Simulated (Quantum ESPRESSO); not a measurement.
# BN (2H polytype, cell built by hand): band edges, effective masses and transport, part 4 of 5

How do electrons and holes move in BN (2H polytype, cell built by hand)? Find the band edges, their curvature and the transport coefficients against doping.

Quantum ESPRESSO 7.5; DFT PBEsol, scalar-relativistic, plane waves, GBRV ultrasoft pseudopotentials.

So far, gap on the ground-state mesh (eV): step 2 (a first look on a coarse mesh) 5.02; step 3 (relaxation) 4.95. The relaxed cell has a = 2.542, c = 4.205 Å (conventional setting).

### Step 5. Bands over the whole zone

Transport needs the bands over the whole zone. They are solved at fixed density on 18×18×8 points, with empty bands.

nscf.in reads:

```
&CONTROL
  verbosity = 'high'
  calculation = 'nscf'
  prefix      = 'x'
  outdir      = './tmp'
  pseudo_dir  = './pseudo'
/
&SYSTEM
  nbnd = 18
  ibrav       = 0
  nat         = 4
  ntyp        = 2
  ecutwfc     = 45.0
  ecutrho     = 270.0
  occupations = 'fixed'
/
&ELECTRONS
  diago_full_acc = .true.
  diago_thr_init = 1.0d-9
  conv_thr         = 1.0d-12
  mixing_beta      = 0.7
  electron_maxstep = 100
/
ATOMIC_SPECIES
 B      10.8100  B.upf
 N      14.0070  N.upf
CELL_PARAMETERS angstrom
     2.542223034    0.000000000    0.000000000
    -1.271111517    2.201629729    0.000000000
     0.000000000    0.000000000    4.205234747
ATOMIC_POSITIONS crystal
 B      0.333333333   0.666666667   0.000268595
 B      0.666666667   0.333333333   0.500268595
 N      0.333333333   0.666666667   0.374731405
 N      0.666666667   0.333333333   0.874731405
K_POINTS automatic
 18 18 8 0 0 0
```

Launch:

```bash
$ OMP_NUM_THREADS=1 mpirun -n 4 pw.x -nk 4 -in nscf.in > nscf.out
```

Log:

```text
[banner, memory and clock lines left out]
Program PWSCF v.7.5

     Atomic positions and unit cell read from directory:
     ./tmp/x.save/

     Message from routine setup:
     using ibrav=0 with symmetry is DISCOURAGED, use correct ibrav instead

     G-vector sticks info

     bravais-lattice index     =            0
     lattice parameter (alat)  =       4.8041  a.u.
     unit-cell volume          =     158.8345 (a.u.)^3
     number of atoms/cell      =            4
     number of atomic types    =            2
     number of electrons       =        16.00
     number of Kohn-Sham states=           18
     kinetic-energy cutoff     =      45.0000  Ry
     charge density cutoff     =     270.0000  Ry
     Exchange-correlation= SLA  PW   PSX  PSC
                           (   1   4  10   8   0   0   0)

     celldm(1)=   4.804105  celldm(2)=   0.000000  celldm(3)=   0.000000
     celldm(4)=   0.000000  celldm(5)=   0.000000  celldm(6)=   0.000000

     crystal axes: (cart. coord. in units of alat)
               a(1) = (   1.000000   0.000000   0.000000 )
               a(2) = (  -0.500000   0.866025   0.000000 )
               a(3) = (   0.000000   0.000000   1.654156 )

     reciprocal axes: (cart. coord. in units 2 pi/alat)
               b(1) = (  1.000000  0.577350 -0.000000 )
               b(2) = (  0.000000  1.154701  0.000000 )
               b(3) = (  0.000000 -0.000000  0.604538 )

     PseudoPot. # 1 for B  read from file:
     ./pseudo/B.upf
     Pseudo is Ultrasoft + core correction, Zval =  3.0
     Using radial grid of  781 points,  4 beta functions with:
                l(1) =   0
                l(2) =   0
                l(3) =   1
                l(4) =   1
     Q(r) pseudized with  8 coefficients,  rinner =    1.100   1.100   1.100

     PseudoPot. # 2 for N  read from file:
     ./pseudo/N.upf
     Pseudo is Ultrasoft + core correction, Zval =  5.0
     Using radial grid of  729 points,  4 beta functions with:
                l(1) =   0
                l(2) =   0
                l(3) =   1
                l(4) =   1
     Q(r) pseudized with  8 coefficients,  rinner =    0.900   0.900   0.900

     atomic species   valence    mass     pseudopotential
     B                 3.00    10.81000     B ( 1.00)
     N                 5.00    14.00700     N ( 1.00)

     12 Sym. Ops. (no inversion) found ( 6 have fractional translation)

   Cartesian axes

     site n.     atom                  positions (alat units)
         1        B      tau(   1) = (  -0.0000000   0.5773503   0.0004443  )
         2        B      tau(   2) = (   0.5000000   0.2886751   0.8275225  )
         3        N      tau(   3) = (  -0.0000000   0.5773503   0.6198644  )
         4        N      tau(   4) = (   0.5000000   0.2886751   1.4469426  )

   Crystallographic axes

     site n.     atom                  positions (cryst. coord.)
         1        B      tau(   1) = (  0.3333333  0.6666667  0.0002686  )
         2        B      tau(   2) = (  0.6666667  0.3333333  0.5002686  )
         3        N      tau(   3) = (  0.3333333  0.6666667  0.3747314  )
         4        N      tau(   4) = (  0.6666667  0.3333333  0.8747314  )

     number of k points=   185
                       cart. coord. in units 2pi/alat
        k(    1) = (   0.0000000   0.0000000   0.0000000), wk =   0.0007716
        k(    2) = (   0.0000000   0.0000000   0.0755672), wk =   0.0015432
        k(    3) = (   0.0000000   0.0000000   0.1511344), wk =   0.0015432
        k(    4) = (   0.0000000   0.0000000   0.2267016), wk =   0.0015432
        k(    5) = (   0.0000000   0.0000000  -0.3022689), wk =   0.0007716
        k(    6) = (   0.0000000   0.0641500   0.0000000), wk =   0.0046296
        [...]

                       cryst. coord.
        k(    1) = (   0.0000000   0.0000000   0.0000000), wk =   0.0007716
        k(    2) = (   0.0000000   0.0000000   0.1250000), wk =   0.0015432
        k(    3) = (   0.0000000   0.0000000   0.2500000), wk =   0.0015432
        k(    4) = (   0.0000000   0.0000000   0.3750000), wk =   0.0015432
        k(    5) = (   0.0000000   0.0000000  -0.5000000), wk =   0.0007716
        k(    6) = (   0.0000000   0.0555556   0.0000000), wk =   0.0046296
        [...]

     Dense  grid:    11897 G-vectors     FFT dimensions: (  25,  25,  48)

     Smooth grid:     6459 G-vectors     FFT dimensions: (  24,  24,  36)

     Dynamical RAM for                 wfc:       0.22 MB

     Dynamical RAM for     wfc (w. buffer):       0.22 MB

     Dynamical RAM for           str. fact:       0.36 MB

     Dynamical RAM for           local pot:       0.00 MB

     Dynamical RAM for          nlocal pot:       0.40 MB

     Dynamical RAM for                qrad:       0.75 MB

     Dynamical RAM for          rho,v,vnew:       1.23 MB

     Dynamical RAM for           G-vectors:       0.73 MB

     Dynamical RAM for          h,s,v(r/c):       0.06 MB

     Dynamical RAM for          <psi|beta>:       0.01 MB

     Dynamical RAM for                 psi:       0.44 MB

     Dynamical RAM for                hpsi:       0.44 MB

     Dynamical RAM for                spsi:       0.44 MB

     Dynamical RAM for      wfcinit/wfcrot:       0.45 MB

     Dynamical RAM for           addusdens:       2.18 MB

     The potential is recalculated from file :
     ./tmp/x.save/charge-density

     Starting wfcs are   16 randomized atomic wfcs +    2 random wfcs

     Band Structure Calculation
     Davidson diagonalization with overlap

     Computing kpt #:     1  of    47 on this pool

     Computing kpt #:     2  of    47 on this pool

     Computing kpt #:     3  of    47 on this pool

     Computing kpt #:     4  of    47 on this pool

     Computing kpt #:     5  of    47 on this pool

     Computing kpt #:     6  of    47 on this pool

     Computing kpt #:     7  of    47 on this pool

     Computing kpt #:     8  of    47 on this pool

     Computing kpt #:     9  of    47 on this pool

     Computing kpt #:    10  of    47 on this pool

     Computing kpt #:    11  of    47 on this pool

     Computing kpt #:    12  of    47 on this pool

     Computing kpt #:    13  of    47 on this pool

     Computing kpt #:    14  of    47 on this pool

     Computing kpt #:    15  of    47 on this pool

     Computing kpt #:    16  of    47 on this pool

[...]
Computing kpt #:    40  of    47 on this pool

     Computing kpt #:    41  of    47 on this pool

     Computing kpt #:    42  of    47 on this pool

     Computing kpt #:    43  of    47 on this pool

     Computing kpt #:    44  of    47 on this pool

     Computing kpt #:    45  of    47 on this pool

     Computing kpt #:    46  of    47 on this pool

     Computing kpt #:    47  of    47 on this pool

     ethr =  1.00E-09,  avg # of iterations = 21.3

     End of band structure calculation

          k = 0.0000 0.0000 0.0000 (   785 PWs)   bands (ev):

    -9.1211  -4.8980   0.2953   9.2048   9.2048  11.0684  11.3510  11.3510
    19.6816  19.6816  19.9234  20.8930  22.1285  23.2428  23.2428  27.4871
    32.7524  32.7524

          k = 0.0000 0.0000 0.0756 (   797 PWs)   bands (ev):

    -9.0267  -5.2503   0.8149   9.2718   9.2718  10.5416  11.2485  11.2485
    19.7948  19.7948  20.1484  20.8880  22.2471  23.0604  23.0604  27.2401
    33.0277  33.0538

          k = 0.0000 0.0000 0.1511 (   815 PWs)   bands (ev):

    -8.7454  -6.0269   2.0866   9.2026   9.4674   9.4674  10.9693  10.9693
    20.1197  20.1197  20.5352  20.8750  22.5764  22.5764  22.7002  26.5709
    33.5961  33.9325

          k = 0.0000 0.0000 0.2267 (   815 PWs)   bands (ev):

    -8.2828  -6.8794   3.7403   7.4550   9.7742   9.7742  10.5814  10.5814
    20.6193  20.6193  20.7504  20.8565  21.9275  21.9275  23.5388  25.6332
    34.1986  35.0040

     [... levels at further points cut ...]
          k = 0.3333 0.5774-0.3023 (   798 PWs)   bands (ev):

    -3.5750  -3.5750   2.4453   2.4453   3.4823   3.4823   8.2841   8.2841
    20.6332  20.6332  21.3715  21.3715  25.8137  25.8137  28.0822  28.0822
    30.1507  30.1507

     highest occupied, lowest unoccupied level (ev):    11.3510   16.3005

     XML data file, pseudopotentials, collected wavefunctions
```

Wall time 6.9 s (4 MPI ranks of Arm Neoverse V1, shared host); peak memory 0.08 GiB.

This step gave:

```yaml
gap_on_the_band_mesh: 4.949 eV
```

### Step 6. Bands along a path

Eigenvalues along a path through the zone show the dispersion between the points of the mesh.

A path through the symmetry points, for the eye.

bands.in, as its differences from nscf.in of step 5:

```diff
@@ -2,3 +2,3 @@
   verbosity = 'high'
-  calculation = 'nscf'
+  calculation = 'bands'
   prefix      = 'x'
@@ -35,3 +35,12 @@
  N      0.666666667   0.333333333   0.874731405
-K_POINTS automatic
- 18 18 8 0 0 0
+K_POINTS crystal
+ 75
+   0.000000000  0.000000000  0.000000000 1
+   0.062500000  0.000000000  0.000000000 1
+   0.125000000  0.000000000  0.000000000 1
+   0.187500000  0.000000000  0.000000000 1
+   0.250000000  0.000000000  0.000000000 1
+   0.312500000  0.000000000  0.000000000 1
+   0.375000000  0.000000000  0.000000000 1
+   0.437500000  0.000000000  0.000000000 1
+      [... 67 more points cut here ...]
```

Launch:

```bash
$ OMP_NUM_THREADS=1 mpirun -n 4 pw.x -nk 4 -in bands.in > bands.out
```

Log:

```text
[banner, memory and clock lines left out]
Program PWSCF v.7.5

     Atomic positions and unit cell read from directory:
     ./tmp/x.save/

     Message from routine setup:
     using ibrav=0 with symmetry is DISCOURAGED, use correct ibrav instead

     G-vector sticks info

     bravais-lattice index     =            0
     lattice parameter (alat)  =       4.8041  a.u.
     unit-cell volume          =     158.8345 (a.u.)^3
     number of atoms/cell      =            4
     number of atomic types    =            2
     number of electrons       =        16.00
     number of Kohn-Sham states=           18
     kinetic-energy cutoff     =      45.0000  Ry
     charge density cutoff     =     270.0000  Ry
     Exchange-correlation= SLA  PW   PSX  PSC
                           (   1   4  10   8   0   0   0)

     celldm(1)=   4.804105  celldm(2)=   0.000000  celldm(3)=   0.000000
     celldm(4)=   0.000000  celldm(5)=   0.000000  celldm(6)=   0.000000

     crystal axes: (cart. coord. in units of alat)
               a(1) = (   1.000000   0.000000   0.000000 )
               a(2) = (  -0.500000   0.866025   0.000000 )
               a(3) = (   0.000000   0.000000   1.654156 )

     reciprocal axes: (cart. coord. in units 2 pi/alat)
               b(1) = (  1.000000  0.577350 -0.000000 )
               b(2) = (  0.000000  1.154701  0.000000 )
               b(3) = (  0.000000 -0.000000  0.604538 )

     PseudoPot. # 1 for B  read from file:
     ./pseudo/B.upf
     Pseudo is Ultrasoft + core correction, Zval =  3.0
     Using radial grid of  781 points,  4 beta functions with:
                l(1) =   0
                l(2) =   0
                l(3) =   1
                l(4) =   1
     Q(r) pseudized with  8 coefficients,  rinner =    1.100   1.100   1.100

     PseudoPot. # 2 for N  read from file:
     ./pseudo/N.upf
     Pseudo is Ultrasoft + core correction, Zval =  5.0
     Using radial grid of  729 points,  4 beta functions with:
                l(1) =   0
                l(2) =   0
                l(3) =   1
                l(4) =   1
     Q(r) pseudized with  8 coefficients,  rinner =    0.900   0.900   0.900

     atomic species   valence    mass     pseudopotential
     B                 3.00    10.81000     B ( 1.00)
     N                 5.00    14.00700     N ( 1.00)

     12 Sym. Ops. (no inversion) found ( 6 have fractional translation)

   Cartesian axes

     site n.     atom                  positions (alat units)
         1        B      tau(   1) = (  -0.0000000   0.5773503   0.0004443  )
         2        B      tau(   2) = (   0.5000000   0.2886751   0.8275225  )
         3        N      tau(   3) = (  -0.0000000   0.5773503   0.6198644  )
         4        N      tau(   4) = (   0.5000000   0.2886751   1.4469426  )

   Crystallographic axes

     site n.     atom                  positions (cryst. coord.)
         1        B      tau(   1) = (  0.3333333  0.6666667  0.0002686  )
         2        B      tau(   2) = (  0.6666667  0.3333333  0.5002686  )
         3        N      tau(   3) = (  0.3333333  0.6666667  0.3747314  )
         4        N      tau(   4) = (  0.6666667  0.3333333  0.8747314  )

     number of k points=    75
                       cart. coord. in units 2pi/alat
        k(    1) = (   0.0000000   0.0000000   0.0000000), wk =   0.0266667
        k(    2) = (   0.0625000   0.0360844   0.0000000), wk =   0.0266667
        k(    3) = (   0.1250000   0.0721688   0.0000000), wk =   0.0266667
        k(    4) = (   0.1875000   0.1082532   0.0000000), wk =   0.0266667
        k(    5) = (   0.2500000   0.1443376   0.0000000), wk =   0.0266667
        k(    6) = (   0.3125000   0.1804220   0.0000000), wk =   0.0266667
        [...]

                       cryst. coord.
        k(    1) = (   0.0000000   0.0000000   0.0000000), wk =   0.0266667
        k(    2) = (   0.0625000  -0.0000000   0.0000000), wk =   0.0266667
        k(    3) = (   0.1250000  -0.0000000   0.0000000), wk =   0.0266667
        k(    4) = (   0.1875000  -0.0000000   0.0000000), wk =   0.0266667
        k(    5) = (   0.2500000  -0.0000000   0.0000000), wk =   0.0266667
        k(    6) = (   0.3125000  -0.0000000   0.0000000), wk =   0.0266667
        [...]

     Dense  grid:    11897 G-vectors     FFT dimensions: (  25,  25,  48)

     Smooth grid:     6459 G-vectors     FFT dimensions: (  24,  24,  36)

     Dynamical RAM for                 wfc:       0.22 MB

     Dynamical RAM for     wfc (w. buffer):       0.22 MB

     Dynamical RAM for           str. fact:       0.36 MB

     Dynamical RAM for           local pot:       0.00 MB

     Dynamical RAM for          nlocal pot:       0.40 MB

     Dynamical RAM for                qrad:       0.75 MB

     Dynamical RAM for          rho,v,vnew:       1.23 MB

     Dynamical RAM for           G-vectors:       0.73 MB

     Dynamical RAM for          h,s,v(r/c):       0.06 MB

     Dynamical RAM for          <psi|beta>:       0.01 MB

     Dynamical RAM for                 psi:       0.44 MB

     Dynamical RAM for                hpsi:       0.44 MB

     Dynamical RAM for                spsi:       0.44 MB

     Dynamical RAM for      wfcinit/wfcrot:       0.45 MB

     Dynamical RAM for           addusdens:       2.18 MB

     The potential is recalculated from file :
     ./tmp/x.save/charge-density

     Starting wfcs are   16 randomized atomic wfcs +    2 random wfcs

     Band Structure Calculation
     Davidson diagonalization with overlap

     Computing kpt #:     1  of    19 on this pool

     Computing kpt #:     2  of    19 on this pool

     Computing kpt #:     3  of    19 on this pool

     Computing kpt #:     4  of    19 on this pool

     Computing kpt #:     5  of    19 on this pool

     Computing kpt #:     6  of    19 on this pool

     Computing kpt #:     7  of    19 on this pool

     Computing kpt #:     8  of    19 on this pool

     Computing kpt #:     9  of    19 on this pool

     Computing kpt #:    10  of    19 on this pool

     Computing kpt #:    11  of    19 on this pool

     Computing kpt #:    12  of    19 on this pool

     Computing kpt #:    13  of    19 on this pool

     Computing kpt #:    14  of    19 on this pool

     Computing kpt #:    15  of    19 on this pool

     Computing kpt #:    16  of    19 on this pool

     Computing kpt #:    17  of    19 on this pool

     Computing kpt #:    18  of    19 on this pool

     Computing kpt #:    19  of    19 on this pool

     ethr =  1.00E-09,  avg # of iterations = 22.0

     End of band structure calculation

          k = 0.0000 0.0000 0.0000 (   785 PWs)   bands (ev):

    -9.1211  -4.8980   0.2953   9.2048   9.2048  11.0684  11.3510  11.3510
    19.6816  19.6816  19.9234  20.8930  22.1285  23.2428  23.2428  27.4871
    32.7524  32.7524

          k = 0.0625 0.0361 0.0000 (   797 PWs)   bands (ev):

    -9.0353  -4.8316   0.3804   8.8001   9.0378  10.9742  11.0281  11.2609
    19.5104  19.8587  20.0983  21.1717  22.4424  23.2683  23.4977  27.3549
    30.9086  32.5100

          k = 0.1250 0.0722 0.0000 (   795 PWs)   bands (ev):

    -8.7792  -4.6371   0.6340   7.7419   8.6074  10.1355  10.7295  11.0009
    19.2108  20.3258  20.3779  21.8772  22.9051  23.6814  24.2002  26.9415
    29.3317  32.1322

          k = 0.1875 0.1083 0.0000 (   805 PWs)   bands (ev):

    -8.3576  -4.3310   1.0503   6.3327   8.0526   8.9235  10.3032  10.6193
    18.8750  20.6471  20.9106  22.2918  23.3786  24.6029  25.2041  26.4125
    28.4289  32.0784

     [... levels at further points cut ...]
          k = 0.3333 0.5774 0.0000 (   801 PWs)   bands (ev):

    -3.7309  -3.7309   1.9597   4.1052   4.1052   5.8251   5.8627   5.8627
    16.3005  24.8554  24.8554  25.0740  25.7663  25.7663  26.5200  26.5200
    31.7750  31.9679

     XML data file, pseudopotentials, collected wavefunctions
```

Wall time 3.3 s (4 MPI ranks); peak memory 0.08 GiB.

Electronic bands along the path, in eV, zero at the Fermi or highest occupied level of the dense run; v1 is the highest filled band, c1 the lowest empty one:

| point | v4 | v3 | v2 | v1 | c1 | c2 | c3 | c4 |
| --- | --- | --- | --- | --- | --- | --- | --- | --- |
| Γ | -2.15 | -0.28 | 0.00 | 0.00 | 8.33 | 8.33 | 8.57 | 9.54 |
| halfway | -3.86 | -3.78 | -1.65 | -1.16 | 7.20 | 9.33 | 10.06 | 10.99 |
| M | -6.98 | -5.04 | -4.51 | -2.13 | 6.58 | 7.82 | 10.55 | 11.43 |
| halfway | -6.63 | -6.53 | -4.68 | -3.64 | 6.17 | 9.26 | 11.70 | 13.14 |
| K | -7.25 | -5.53 | -5.49 | -5.49 | 4.95 | 13.50 | 13.50 | 13.72 |
| halfway | -5.75 | -3.65 | -2.21 | -2.00 | 8.26 | 8.86 | 10.31 | 11.52 |
| Γ | -2.15 | -0.28 | 0.00 | 0.00 | 8.33 | 8.33 | 8.57 | 9.54 |
| halfway | -1.88 | -1.88 | -0.38 | -0.38 | 8.77 | 8.77 | 9.18 | 9.52 |
| A | -1.19 | -1.19 | -1.19 | -1.19 | 9.48 | 9.48 | 9.89 | 9.89 |
| halfway | -4.14 | -4.14 | -2.70 | -2.70 | 7.81 | 7.81 | 11.26 | 11.26 |
| L | -3.81 | -3.81 | -3.61 | -3.61 | 6.46 | 6.46 | 9.96 | 9.96 |
| halfway | -5.82 | -5.82 | -3.23 | -3.23 | 7.89 | 7.89 | 10.90 | 10.90 |
| H | -7.87 | -7.87 | -3.07 | -3.07 | 9.28 | 9.28 | 10.02 | 10.02 |
| halfway | -4.38 | -4.38 | -3.52 | -3.52 | 8.77 | 8.77 | 10.70 | 10.70 |
| A | -1.19 | -1.19 | -1.19 | -1.19 | 9.48 | 9.48 | 9.89 | 9.89 |
| jump to L | -3.81 | -3.81 | -3.61 | -3.61 | 6.46 | 6.46 | 9.96 | 9.96 |
| halfway | -5.54 | -4.71 | -3.56 | -2.70 | 6.71 | 6.71 | 10.95 | 11.68 |
| M | -6.98 | -5.04 | -4.51 | -2.13 | 6.58 | 7.82 | 10.55 | 11.43 |
| jump to H | -7.87 | -7.87 | -3.07 | -3.07 | 9.28 | 9.28 | 10.02 | 10.02 |
| halfway | -8.29 | -6.37 | -4.10 | -4.10 | 6.55 | 10.89 | 10.89 | 12.96 |
| K | -7.25 | -5.53 | -5.49 | -5.49 | 4.95 | 13.50 | 13.50 | 13.72 |

The electronic bands as a text plot (rows in eV, shown from -8.0 to 9.9 only):

```
    9.5 |+ ++      +    ++ ++ ++++++           +      +++    +
    8.8 |++  +            ++++++++  ++        + ++++++       +
    8.0 |++   +++++       ++++++      +      +              +
    7.3 |  +++          ++             +    +              +  +
    6.5 |     ++++++                    ++++             ++++
    5.8 |              +                                       +
    5.0 |           +++                                         +
    4.3 |
    3.6 |
    2.8 |
    2.1 |
    1.3 |
    0.6 |
   -0.2 |**                  ****
   -0.9 | ***              **    **                     *
   -1.7 |   ***           ***   *****                 **
   -2.4 |*** * ***        ** ***    ***              **   ***
   -3.2 |  *  *   *     **  *    *     **  ******* **    *   *
   -3.9 | * *  *   *   *  * *        *******      *  *    **  *
   -4.6 |    ******** * ** *      *                **    ****  *
   -5.4 |  * *  **  ****  **       ***      *     *   **  * *   *
   -6.1 |     *   * * *               *          *   *  *  *   *
   -6.9 |   *  ******** ***                  **    **       * *
   -7.6 |    * ****** ****             *       ** *         ** **
         Γ      M    K        Γ   A       L    H       A|L M|H  K
```

On this path the gap is indirect, 4.95 eV, with the valence top at Γ and the conduction bottom at K. The least direct gap is 8.21 eV.

(Continued in part 5 of 5.)

[Launcher and loader lines and one remark on files are left out of these logs.]

[Logs are printed without paths, hosts, clocks, repeated set-up lines and the standing remarks that a program may print on its own settings, such as how far it seeks lower states.]

[Hosts, paths, dates, database ids (printed as entryN), source tags and the programs' standing remarks are cut or masked in the printed files.]
